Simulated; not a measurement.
Records of electronic-structure calculations.

**Lattice dynamics of SrLiH3 (model cell, started as cubic perovskite with Sr in the octahedra)**

The structure is cubic, space group Pm-3m (No. 221). The conventional cell has a = 4.592 Å, b = 4.592 Å, c = 4.592 Å, α = 90.00°, β = 90.00°, γ = 90.00°. Nearest to Li lie 12 H at 3.25 Å. Sr has 6 H at 2.30 Å nearest. Nearest to H lie 2 Sr at 2.30 Å. Farther neighbours are not listed.

```xyz
5
Lattice="4.5924 0.0000 0.0000 0.0000 4.5924 0.0000 0.0000 0.0000 4.5924" Properties=species:S:1:pos:R:3 pbc="T T T"
Li    0.0000    0.0000    0.0000
Sr    2.2962    2.2962    2.2962
H     2.2962    2.2962    0.0000
H     2.2962    0.0000    2.2962
H     0.0000    2.2962    2.2962
```

- method: DFT PBEsol, scalar-relativistic, plane waves, PAW; PAW set soft_1
- program: unnamed code
- settings of one run: cutoff 420 eV, 8×8×8 k-mesh, 4×4×4 q-mesh, fixed occupations, PAW set soft 1
- cost: 5 runs, 2.4 min in all on 8 threads of Intel Xeon at 2.60GHz (Ice Lake), shared host (the runs of this entry)
- notes: The structure was built from a prototype and need not be the compound’s stable phase. The program’s warnings: vibrations at or below zero. The PAW files were made for PBE and serve the other functionals too. The starting cell was built on a prototype and not taken from a measurement, so the phase need not exist. With the macroscopic field of the longitudinal modes the top of the zone-centre spectrum lies at 1341 cm⁻¹, against 1287 cm⁻¹ without it. These are harmonic frequencies at zero temperature: anharmonic shifts, linewidths and thermal expansion are left out.
- space group after relaxation (within 0.01 Å): Pm-3m
- volume per atom: 19.4 Å³
- gap on the k-mesh: 1.66 eV
- highest optical mode at the zone centre (no LO-TO term): 1287 cm⁻¹
- top of the zone-centre spectrum with the field: 1341 cm⁻¹
- lowest optical zone-centre mode: -421 cm⁻¹
- mean high-frequency dielectric constant: 3.84
- largest Born charge (third of the trace): 1.60 e
- lowest mode on the q mesh (acoustic modes at Γ apart): -560 cm⁻¹
- highest frequency on the path or at a solved wavevector: 1389 cm⁻¹
- imaginary modes on the 4×4×4 q mesh: yes

Modes are clearly imaginary (beyond 10i cm⁻¹) at 10 of the 10 irreducible wavevectors, most at q = (-0.5, -0.5, -0.5) (559.8i cm⁻¹), so this structure is not a minimum of the energy. Without the field, the optical modes at Γ span -421 to 1287 cm⁻¹ (negative means imaginary).

[Logs are printed without paths, hosts, clocks, repeated set-up lines and the standing remarks that a program may print on its own settings, such as how far it seeks lower states.]

[Hosts, paths, dates, database ids (printed as entryN), source tags and the programs' standing remarks are cut or masked in the printed files.]
